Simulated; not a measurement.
# (AlN)2(ZnO)2 [0001] superlattice, started as wurtzite: phonon inputs changed

Which inputs matter for the phonons of (AlN)2(ZnO)2 [0001] superlattice, started as wurtzite, and which break the run?

Method: DFT LDA, scalar-relativistic, plane waves, PAW.

The structure was built from a prototype and need not be the compound's stable phase.

## (1) The structure

It takes space group P3m1 (No. 156, trigonal). The conventional cell has a = 3.271 Å, b = 3.271 Å, c = 8.827 Å, α = 90.00°, β = 90.00°, γ = 120.00°. Al has 4 O at 1.84 to 1.89 Å and 1 N at 1.93 Å nearest. Nearest to Al lie 4 N at 1.93 to 1.99 Å and 1 O at 2.27 Å. N has 4 Al at 1.93 Å and 1 Zn at 2.35 Å nearest. N has 4 Zn at 1.89 to 2.00 Å and 1 Al at 1.99 Å nearest. Nearest to O lie 1 Al at 1.84 Å and 3 Zn at 2.01 Å. Nearest to O lie 4 Al at 1.89 to 2.27 Å. Farther neighbours and most contacts between anions are not listed.

## (2) Modes at Γ

The cell comes from relaxations at this level that are not shown. The zone centre is the only wavevector solved here; it holds the modes that light can see, as far as symmetry allows. The response to a homogeneous field gives the Born charges and the dielectric tensor, and its change with displacement the Raman tensors.

input.yaml reads:

```yaml
crystal:
  lattice:
    - [3.2710802479, 0.0, 0.0]
    - [-1.635540124, 2.8328385925, 0.0]
    - [0.0, 0.0, 8.8267919298]
  atoms:
    - { symbol: Al, position: [0.3333333333, 0.6666666667, -0.0264631935] }
    - { symbol: Al, position: [0.6666666667, 0.3333333333, 0.2350266472] }
    - { symbol: "N", position: [0.3333333333, 0.6666666667, 0.1925500249] }
    - { symbol: "N", position: [0.6666666667, 0.3333333333, 0.4599376744] }
    - { symbol: O, position: [0.3333333333, 0.6666666667, 0.7650982533] }
    - { symbol: O, position: [0.6666666667, 0.3333333333, 0.9778311804] }
    - { symbol: Zn, position: [0.3333333333, 0.6666666667, 0.4591549963] }
    - { symbol: Zn, position: [0.6666666667, 0.3333333333, 0.6868644168] }
kpoints:
  mp_grid: { grid: [9, 9, 4] }
hamiltonian:
  xc: lda
scf:
  occupations: { method: fixed }
output:
  eigenvalues: true
phonons:
  method: dfpt
  dielectric: true
  rigid_motions: translations
  raman: true
```

On the command line:

```sh
$ dft run input.yaml --threads 8 --pin off --max-ram 14336MiB --backend cpu --events-out ev --progress --plain --runs-dir out
```

Numbers of over 12 decimals in the logs are rounded to 6 here.

The log of the run:

```text
Engine: dft, x86_64-unknown-linux-gnu
Pseudopotentials: kind: paw
Pseudopotential: Al, paw, valence charge 3, recommended cutoff 420 eV (normal), Al.paw
Pseudopotential: N, paw, valence charge 5, recommended cutoff 420 eV (normal), N.paw
Pseudopotential: O, paw, valence charge 6, recommended cutoff 420 eV (normal), O.paw
Pseudopotential: Zn, paw, valence charge 12, recommended cutoff 420 eV (normal), Zn.paw
Functional definition: SPW92
  exchange = slater_x
  correlation = pw_c
Crystal: 8 atoms, lattice volume = 81.793 Å³
Basis set: ecut = 420 eV, 1625 PW (Γ), exchange–correlation on 48×48×120 points (8 copies of the dense FFT grid, shifted against one another)
Bands: 34, of which v1, the nominal top of the filled ones, is band 26 counted from 1 (25 counted from 0)
Symmetry: 6 space group operations
k-points: 95 of 324 (irreducible under 2 space group operations, time reversal used)
Non-local potential: Al, projectors of the file, l = 0: 2, l = 1: 2, l = 2: 1
Non-local potential: N, projectors of the file, l = 0: 2, l = 1: 2, l = 2: 1
Non-local potential: O, projectors of the file, l = 0: 2, l = 1: 2, l = 2: 1
Non-local potential: Zn, projectors of the file, l = 0: 2, l = 1: 2, l = 2: 3, l = 3: 1
PAW form: soft (Blöchl's): semilocal exchange-correlation on the pseudo side does not see the compensation charge
PAW frozen core: Al, regenerated for the run's functional, and the local potential with it (the file was generated under x = pbe(κ = 0.804, μ = 0.219515), c = pbe(β = 0.066725))
PAW frozen core: N, regenerated for the run's functional, and the local potential with it (the file was generated under x = pbe(κ = 0.804, μ = 0.219515), c = pbe(β = 0.066725))
PAW frozen core: O, regenerated for the run's functional, and the local potential with it (the file was generated under x = pbe(κ = 0.804, μ = 0.219515), c = pbe(β = 0.066725))
PAW frozen core: Zn, regenerated for the run's functional, and the local potential with it (the file was generated under x = pbe(κ = 0.804, μ = 0.219515), c = pbe(β = 0.066725))
PAW one-centre angular grid: Al, 110 points (default); XC on 64 Gauss nodes
PAW one-centre angular grid: N, 110 points (default); XC on 64 Gauss nodes
PAW one-centre angular grid: O, 110 points (default); XC on 64 Gauss nodes
PAW one-centre angular grid: Zn, 590 points (default); XC on 64 Gauss nodes
Initial density: superposition of atomic densities (neutral atoms: chi_scale 0, normalization atom), corrected by the library's trained network
Initial wavefunctions: pseudopotential atomic-orbital guess
Functional: x = slater, c = lda
SCF iter   1: F=—  HF=-9383.297099 eV  |F-HF|=—  |Δ(HF+E_count)|=         —  Δρ=1.36e-2  dr2=1.47e-1  ethr=1.77e-3  ⟨swp⟩=4.6  Hψ=12643  notcnv=0  defer=561
preconditioner: auto → Resta (q_TF=auto, 2.530 Å⁻¹)  ε∞=6.0  [insulator: Δε(μ)=0.771 eV  Ē_g=13.284 eV  n_scr=24 (ndim 8)  ℏωp=29.6 eV  f_vac=0.002  ε∞_Penn≈6.0]
SCF iter   2: F=—  HF=-9383.257528 eV  |F-HF|=—  |Δ(HF+E_count)|=   3.96e-2  Δρ=3.74e-3  dr2=8.62e-3  ethr=2.83e-4  ⟨swp⟩=2.3  Hψ=6305  notcnv=0  defer=569
SCF iter   3: F=—  HF=-9383.255220 eV  |F-HF|=—  |Δ(HF+E_count)|=   2.31e-3  Δρ=1.92e-3  dr2=2.80e-3  ethr=1.66e-5  ⟨swp⟩=3.0  Hψ=5483  notcnv=0  defer=570
SCF iter   4: F=—  HF=-9383.254378 eV  |F-HF|=—  |Δ(HF+E_count)|=   8.42e-4  Δρ=6.91e-4  dr2=3.37e-4  ethr=5.39e-6  ⟨swp⟩=2.3  Hψ=4949  notcnv=0  defer=570
SCF iter   5: F=—  HF=-9383.254250 eV  |F-HF|=—  |Δ(HF+E_count)|=   1.28e-4  Δρ=1.84e-4  dr2=3.46e-5  ethr=6.49e-7  ⟨swp⟩=2.0  Hψ=5066  notcnv=0  defer=527
SCF iter   6: F=—  HF=-9383.254244 eV  |F-HF|=—  |Δ(HF+E_count)|=   6.41e-6  Δρ=1.46e-4  dr2=1.32e-5  ethr=6.65e-8  ⟨swp⟩=2.0  Hψ=4989  notcnv=0  defer=315
SCF iter   7: F=—  HF=-9383.254240 eV  |F-HF|=—  |Δ(HF+E_count)|=   3.99e-6  Δρ=3.22e-5  dr2=7.34e-7  ethr=2.55e-8  ⟨swp⟩=2.0  Hψ=4922  notcnv=0  defer=308
SCF iter   8: F=—  HF=-9383.254240 eV  |F-HF|=—  |Δ(HF+E_count)|=   3.69e-7  Δρ=1.37e-5  dr2=1.66e-7  ethr=1.41e-9  ⟨swp⟩=2.0  Hψ=5394  notcnv=0  defer=308
SCF iter   9: F=—  HF=-9383.254240 eV  |F-HF|=—  |Δ(HF+E_count)|=   1.27e-8  Δρ=8.55e-6  dr2=4.97e-8  ethr=3.19e-10  ⟨swp⟩=2.0  Hψ=4923  notcnv=0  defer=308
SCF iter  10: F=—  HF=-9383.254240 eV  |F-HF|=—  |Δ(HF+E_count)|=   3.28e-9  Δρ=5.89e-6  dr2=2.13e-8  ethr=9.56e-11  ⟨swp⟩=2.0  Hψ=4962  notcnv=0  defer=308
[...]
SCF iter  13: F=-9383.254240 eV  HF=-9383.254240 eV  |F-HF|=1.27e-11  |Δ(HF+E_count)|=  4.73e-11  Δρ=2.45e-7  dr2=3.87e-11  ethr=1.00e-12  ⟨swp⟩=12.5  Hψ=20879  notcnv=0
SCF 1 converged in 13 iterations: F = -9383.254240 eV  dr2 = 3.87e-11
  greatest PAW one-centre occupation: 0.986 electrons in one spin orbital (limit 2), on the Zn atom at site 7 (counted from 0), in its partial waves of l = 2
NSCF: frozen V_eff on 4 k-points
DFPT response loops at Γ: preconditioner auto → Resta (q_TF=auto, 2.530 Å⁻¹)  ε∞=9.3 (no band partly filled); β = 1.00, the filter's whole step (`scf.mixing.beta` (0.50) is not read by the response loops at its default; to damp them type it under 1.00, their step now; it binds the ground state too); Broyden in place of MSR1
── the response to a field inside a basis, on 16×16×6 k-points: an SCF that follows is theirs, and a resumed run solves both again ──
Bands: 27, of which v1, the nominal top of the filled ones, is band 26 counted from 1 (25 counted from 0)
k-points: 408
Initial density: handed on by an earlier stage of this run
Initial wavefunctions: pseudopotential atomic-orbital guess (no wavefunctions were taken with the density)
Eigensolver: Dense (408 Hₖ)
SCF iter   1: F=—  HF=-9383.221151 eV  |F-HF|=—  |Δ(HF+E_count)|=         —  Δρ=5.50e-4  dr2=5.63e-5  ethr=1.00e-1
preconditioner: auto → Resta (q_TF=auto, 2.530 Å⁻¹)  ε∞=8.9  [insulator: Δε(μ)=0.740 eV  Ē_g=10.553 eV  n_scr=24 (ndim 8)  ℏωp=29.6 eV  f_vac=0.001  ε∞_Penn≈8.9]
SCF iter   2: F=—  HF=-9383.221137 eV  |F-HF|=—  |Δ(HF+E_count)|=   1.47e-5  Δρ=2.42e-4  dr2=1.35e-5  ethr=1.08e-7
SCF iter   3: F=—  HF=-9383.221134 eV  |F-HF|=—  |Δ(HF+E_count)|=   2.58e-6  Δρ=9.24e-5  dr2=2.05e-6  ethr=2.60e-8
SCF iter   4: F=—  HF=-9383.221134 eV  |F-HF|=—  |Δ(HF+E_count)|=   5.24e-7  Δρ=2.15e-5  dr2=1.96e-7  ethr=3.94e-9
SCF iter   5: F=—  HF=-9383.221134 eV  |F-HF|=—  |Δ(HF+E_count)|=   1.11e-7  Δρ=5.64e-6  dr2=1.77e-8  ethr=3.77e-10
SCF iter   6: F=—  HF=-9383.221134 eV  |F-HF|=—  |Δ(HF+E_count)|=   3.95e-9  Δρ=2.72e-6  dr2=6.67e-9  ethr=3.40e-11
SCF iter   7: F=—  HF=-9383.221134 eV  |F-HF|=—  |Δ(HF+E_count)|=   1.32e-9  Δρ=8.38e-7  dr2=7.79e-10  ethr=1.28e-11
[...]
k-point 2: bands = [... 22 lower, 7.2580, 7.2580, 9.9294, 9.9294, 11.4670, 12.2511, 14.1758, 14.3695, ... 4 higher]
  k-point 94: bands = [... 22 lower, 6.3866, 7.2408, 7.3597, 8.0927, 13.5242, 14.2578, 14.9846, 16.3283, ... 4 higher]
--- Phonons (Γ-DFPT): 16 representative perturbations + reference, on 95 of 324 k-points (Σ response iterations 58) ---
  k mesh reduced under 2 symmetry operations, with k and −k counted as one. Each operation leaves every solved perturbation unchanged. A smaller set is not considered because the run solves the response to a homogeneous field
  ASR residual: 2.668e-4 → 0.000e0 eV/Å²; symmetrization residual: 1.777e-5 eV/Å²
  ASR residual per site (eV/Å²): 2.54e-5 3.39e-5 8.47e-5 3.37e-5 2.67e-4 1.81e-4 4.51e-5 2.96e-5
  Γ frequencies (cm⁻¹): 0.00 0.00 0.00 107.30 107.30 154.42 157.18 157.18 224.84 262.94 262.94 310.53 382.56 382.56 482.55 533.26 533.26 571.33 616.72 616.72 622.55 622.55 685.56 701.19
  ε∞ (high-frequency dielectric tensor):
        5.003737    -0.000000     0.000000
       -0.000000     5.003737    -0.000000
        0.000000    -0.000000     4.798392
  ε⁰ (static dielectric tensor: ions relaxed, cell fixed):
        9.775704    -0.000000     0.000000
       -0.000000     9.775704    -0.000000
        0.000000    -0.000000    22.803511
  ε⁰ − ε∞ (ionic part):
        4.771967    -0.000000     0.000000
       -0.000000     4.771967    -0.000000
        0.000000    -0.000000    18.005120
  softest optical mode at Γ: 107.30 cm⁻¹; the repairs (sum rule, projections) moved no ω² at Γ by more than (3.58 cm⁻¹)²
  Born effective charges Z* (e; rows j = field, columns β = displacement):
    site 0:
         2.65192   -0.00000    0.00000
        -0.00000    2.65192   -0.00000
        -0.00000   -0.00000    3.61862
    site 1:
         2.50431   -0.00000    0.00000
        -0.00000    2.50431   -0.00000
         0.00000   -0.00000    2.90072
    site 2:
        -2.49601    0.00000   -0.00000
         0.00000   -2.49601    0.00000
         0.00000    0.00000   -2.66493
    site 3:
        -2.41040    0.00000    0.00000
         0.00000   -2.41040    0.00000
        -0.00000    0.00000   -2.25286
    site 4:
        -2.04396    0.00000    0.00000
         0.00000   -2.04396    0.00000
        -0.00000    0.00000   -2.70981
    site 5:
        -2.14308    0.00000    0.00000
         0.00000   -2.14308    0.00000
         0.00000    0.00000   -2.57515
    site 6:
         1.96690   -0.00000   -0.00000
        -0.00000    1.96690   -0.00000
         0.00000   -0.00000    1.31172
    site 7:
         1.97033   -0.00000   -0.00000
        -0.00000    1.97033   -0.00000
        -0.00000   -0.00000    2.37169
  Z* charge neutrality: 7.849e-3 e pre-enforcement
  solved inside a basis spanned on kpoints, on 16×16×6 k-points transformed towards the longest dipole: ε∞ is read to err by 2.5e-2, Z* by 3.2e-2 e (field_mesh: kpoints solves on kpoints); Z* is corrected for what the basis lacks
  Raman tensors (in the event stream and the table raman_tensors.tsv): an entry may err by 1.9e0 Å², one of the second-order susceptibility by 4.1e0 pm/V (basis, points and sum rule); their sum over the sites missed zero by 1.365e-4 Å² ahead of its enforcement
  optical modes at Γ without the LO–TO term, one row a degenerate level:
      ω (cm⁻¹)  modes    IR ((D/Å)²/amu)  static Raman (Å⁴/amu)  depolarisation
        107.30      2             0.1342                 1.1450           0.750
        154.42      1             9.0066                16.1294           0.159
        157.18      2             0.1663                 3.2024           0.750
        224.84      1             5.8397                 3.7830           0.142
        262.94      2             0.0861                 2.3668           0.750
        310.53      1             3.7327               378.6475           0.064
        382.56      2            18.9700                 9.8642           0.750
        482.55      1            29.4919               124.5837           0.053
        533.26      2            27.1315                 0.2563           0.750
        571.33      1             4.5760               291.5130           0.015
        616.72      2            17.6988               772.3825           0.750
        622.55      2            28.9917                11.1337           0.750
        685.56      1             5.2474               100.5193           0.040
        701.19      1             3.2973              1114.3842           0.031
  optical modes at Γ + LO–TO along q̂ = [1.0000, 0.0000, 0.0000]:
      ω (cm⁻¹)  modes    IR ((D/Å)²/amu)  static Raman (Å⁴/amu)  depolarisation
        107.30      1             0.0671                 0.5725           0.750
        108.12      1             0.0169                 0.2399           0.750
        154.42      1             9.0066                16.1294           0.159
        157.18      1             0.0831                 1.6012           0.750
        157.87      1             0.0208                 2.0073           0.750
        224.84      1             5.8397                 3.7830           0.142
        262.94      1             0.0431                 1.1834           0.750
        263.12      1             0.0079                 1.4604           0.750
        310.53      1             3.7327               378.6475           0.064
        382.56      1             9.4850                 4.9321           0.750
        411.25      1             1.8580                29.8810           0.750
        482.55      1            29.4919               124.5837           0.053
        533.26      1            13.5658                 0.1282           0.750
        560.04      1             1.7697                50.6072           0.750
        571.33      1             4.5760               291.5130           0.015
        616.72      1             8.8494               386.1912           0.750
        618.93      1             0.0193               253.1725           0.750
        622.55      1            14.4958                 5.5668           0.750
        685.56      1             5.2474               100.5193           0.040
        701.19      1             3.2973              1114.3842           0.031
        758.34      1            42.8968               326.3327           0.750
  optical modes at Γ + LO–TO along q̂ = [0.0000, 1.0000, 0.0000]:
      ω (cm⁻¹)  modes    IR ((D/Å)²/amu)  static Raman (Å⁴/amu)  depolarisation
        107.30      1             0.0671                 0.5725           0.750
        108.12      1             0.0169                 0.2399           0.750
        154.42      1             9.0066                16.1294           0.159
        157.18      1             0.0831                 1.6012           0.750
        157.87      1             0.0208                 2.0073           0.750
[...]
optical modes at Γ + LO–TO along q̂ = [0.0000, 0.0000, 1.0000]:
      ω (cm⁻¹)  modes    IR ((D/Å)²/amu)  static Raman (Å⁴/amu)  depolarisation
[...]
187.17      1             0.3453                10.4796           0.068
        261.15      1             1.1590                44.7062           0.169
        262.94      2             0.0861                 2.3668           0.750
        332.24      1             1.4027               339.0018           0.038
        382.56      2            18.9700                 9.8642           0.750
        533.26      2            27.1315                 0.2563           0.750
        554.09      1             1.8705               536.4143           0.017
        616.72      2            17.6988               772.3825           0.750
        622.55      2            28.9917                11.1337           0.750
        631.70      1             9.6337                19.4109           0.010
        695.25      1             0.4343               346.6545           0.101
        788.19      1            46.3459              2695.1425           0.002
[key lines of the parts left out:]
SCF converged after 13 iterations
Free energy (F): -9383.254240 eV
Fermi energy:    9.929396 eV
```

Run time: 9.7 min. Hardware: 8 threads of Intel Xeon 6975P-C (Granite Rapids), shared host; peak memory 6.4 GiB; 70 min of CPU time.

Reading the cycles: dr2 is the Hartree energy of the density residual (eV), the measure of convergence; HF is the Harris–Foulkes estimate of the energy, which meets the free energy F at convergence.

This step gave:

- gap on the k-mesh: 0.6895 eV
- volume per atom: 10.22 Å³
- sum-rule residual before enforcement: 2.67e-4 eV/Å²
- miss of the charge sum rule: 0.007849 e
- estimated error of the dielectric tensor: 0.02460
- estimated error of the Born charges: 0.03221 e
- point group: 3m
- highest optical mode at the zone centre (no LO-TO term): 701.2 cm⁻¹
- lowest optical zone-centre mode: 107.3 cm⁻¹
- mean high-frequency dielectric constant: 4.935
- largest Born charge (third of the trace): 2.974 e
- mean static dielectric constant: 14.12
- top of the zone-centre spectrum with the field: 788.2 cm⁻¹

Without the LO-TO term. Patterns of degenerate modes are one choice out of their space. Modes at Γ, with each element's share of the kinetic energy:

```csv
mode,frequency (cm⁻¹),symmetry,Al %,N %,O %,Zn %
1,0.0,acoustic,22,11,13,53
2,0.0,acoustic,22,11,13,53
3,0.0,acoustic,22,11,13,53
4,107.3,E,2,8,6,83
5,107.3,E,2,8,6,83
6,154.4,A1,8,6,31,55
7,157.2,E,41,12,12,35
8,157.2,E,41,12,12,35
9,224.8,A1,5,3,16,76
10,262.9,E,72,13,11,4
11,262.9,E,72,13,11,4
12,310.5,A1,71,7,11,11
13,382.6,E,6,0,85,9
14,382.6,E,6,0,85,9
15,482.6,A1,48,43,10,0
16,533.3,E,29,1,70,0
17,533.3,E,29,1,70,0
18,571.3,A1,3,14,81,3
19,616.7,E,0,84,0,15
20,616.7,E,0,84,0,15
21,622.5,E,28,70,2,0
22,622.5,E,28,70,2,0
23,685.6,A1,32,46,21,1
24,701.2,A1,12,70,17,1
```

Displacements in mode 4 (107.3 cm⁻¹), the largest set to 1:
```
Al1  0.00 -0.25  0.00
Al2  0.00  0.23  0.00
N3   0.00  0.14  0.00
N4   0.00  0.95  0.00
O5   0.00 -0.74  0.00
O6   0.00 -0.24  0.00
Zn7  0.00  1.00  0.00
Zn8  0.00 -0.98  0.00
```

Displacements in mode 6 (154.4 cm⁻¹), the largest set to 1:
```
Al1  0.00  0.00 -0.45
Al2  0.00  0.00 -0.03
N3   0.00  0.00 -0.47
N4   0.00  0.00 -0.23
O5   0.00  0.00 -0.60
O6   0.00  0.00 -1.00
Zn7  0.00  0.00  0.76
Zn8  0.00  0.00 -0.02
```

Before it was imposed, the acoustic sum rule was missed by 2.7e-4 eV/Å² and the charge sum rule by 0.0078 e. Small misses are needed for a sound result but don't prove that mesh and cutoff are converged. The lowest optical mode is real, 107 cm⁻¹.

The log warns of the k mesh: “the force constants stand on the 9×9×4 k-mesh, whose period is 12.74 times the interband length at k = (0.0000, 0.0000, 0.0000), direct gap 0.691 eV, under 14: take them and everything formed from them as unconverged”.

(Part 1 of 2 ends here.)

[Logs are printed without paths, hosts, clocks, repeated set-up lines and the standing remarks that a program may print on its own settings, such as how far it seeks lower states.]

[Hosts, paths, dates, database ids (printed as entryN), source tags and the programs' standing remarks are cut or masked in the printed files.]
